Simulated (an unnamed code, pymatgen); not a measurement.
## An unknown phase: cell and symmetry from its lines

Radiation: Cu Kα1 X-rays, λ = 1.54056 Å. One phase. Its formula is Ca2Zn2As2O.

Simulated with pymatgen: kinematic powder X-ray diffraction, neutral independent atoms without anomalous dispersion, Lorentz-polarisation factor of an unpolarised beam without monochromator; no thermal factor. Listed are lines of intensity 1 or more between 5° and 90°, the first 28.

2θ in degrees (relative intensity): 12.048 (52), 21.664 (7.5), 24.232 (1.8), 27.711 (4.8), 29.571 (12), 32.036 (42), 36.703 (17), 37.137 (21), 38.590 (100), 42.313 (54), 44.155 (8.4), 48.022 (2.3), 48.315 (1.1), 49.355 (1.0), 49.643 (9.2), 51.333 (1.9), 57.232 (17), 57.542 (11), 60.738 (5.4), 61.382 (17), 62.810 (2.7), 66.139 (1.0), 67.230 (14), 69.592 (1.7), 70.933 (7.8), 71.395 (6.4), 73.697 (7.5), 73.969 (2.4)

Q: What are the crystal system, the lattice parameters and the possible space groups?

A cell with tetragonal axes accounts for every line: 1/d² = (h² + k²)/a² + l²/c². Least squares over the listed lines gives 1/a² = 0.054884 and 1/c² = 0.004641 Å⁻².

```
2θ (°)  1/d² obs     hkl  1/d² calc
12.048   0.01856     002    0.01856
21.664   0.05952     101    0.05953
24.232   0.07425     004    0.07425
27.711   0.09665     103    0.09665
29.571   0.10977     110    0.10977
32.036   0.12833     112    0.12833
36.703   0.16707     006    0.16707
37.137   0.17090     105    0.17090
38.590   0.18402     114    0.18402
42.313   0.21954     200    0.21954
44.155   0.23810     202    0.23810
48.022   0.27906     211    0.27906
48.315   0.28227     107    0.28228
49.355   0.29379     204    0.29379
49.643   0.29701     008    0.29701
51.333   0.31619     213    0.31619
57.232   0.38660     206    0.38660
57.542   0.39044     215    0.39044
60.738   0.43078     109    0.43078
61.382   0.43907     220    0.43908
62.810   0.45763     222    0.45764
66.139   0.50181     217    0.50182
67.230   0.51655     208    0.51654
69.592   0.54885     310    0.54884
70.933   0.56741     312    0.56741
71.395   0.57384  1 1 10    0.57384
73.697   0.60614     226    0.60614
73.969   0.60998     305    0.60998
```

Cell: a = 4.2685 Å, c = 14.6793 Å; volume 267.5 Å³.

All indices obey h+k+l=2n, so the lattice is body-centred (I). The space group sets no further condition on zones or rows. Absences alone leave I4, I-4, I4/m, I422, I4mm, I-4m2, I-42m and I4/mmm; intensities must choose among them.

In the model, 2 formula units of Ca2Zn2As2O fill the cell, 19.1 Å³ a site, density 4.68 g/cm³.

Structure used (Ca2Zn2As2O, I4/mmm (no. 139)):

| site | atom | x | y | z |
| --- | --- | --- | --- | --- |
| 4e | As | 0 | 0 | 0.1276 |
| 4c | Zn | 0 | 1/2 | 0 |
| 4e | Ca | 0 | 0 | 0.3396 |
| 2b | O | 1/2 | 1/2 | 0 |

A made-up structure: cell and coordinates come from a PBE relaxation of a made-up starting structure.

Measured cost of the runs behind these results (Ca2Zn2As2O), all on 4 threads of Arm Neoverse V1, shared host:

| program | run | level | atoms | k-mesh | cutoff | wall time |
| --- | --- | --- | --- | --- | --- | --- |
| pymatgen | X-ray powder pattern | – | – | – | – | 1.4 s |
| unnamed code | cell relaxation | PBE | 7 | 9×9×9 | 420 eV | 65 s |

[Logs are printed without paths, hosts, clocks, repeated set-up lines and the standing remarks that a program may print on its own settings, such as how far it seeks lower states.]

[A formula made up here can match a known compound.]
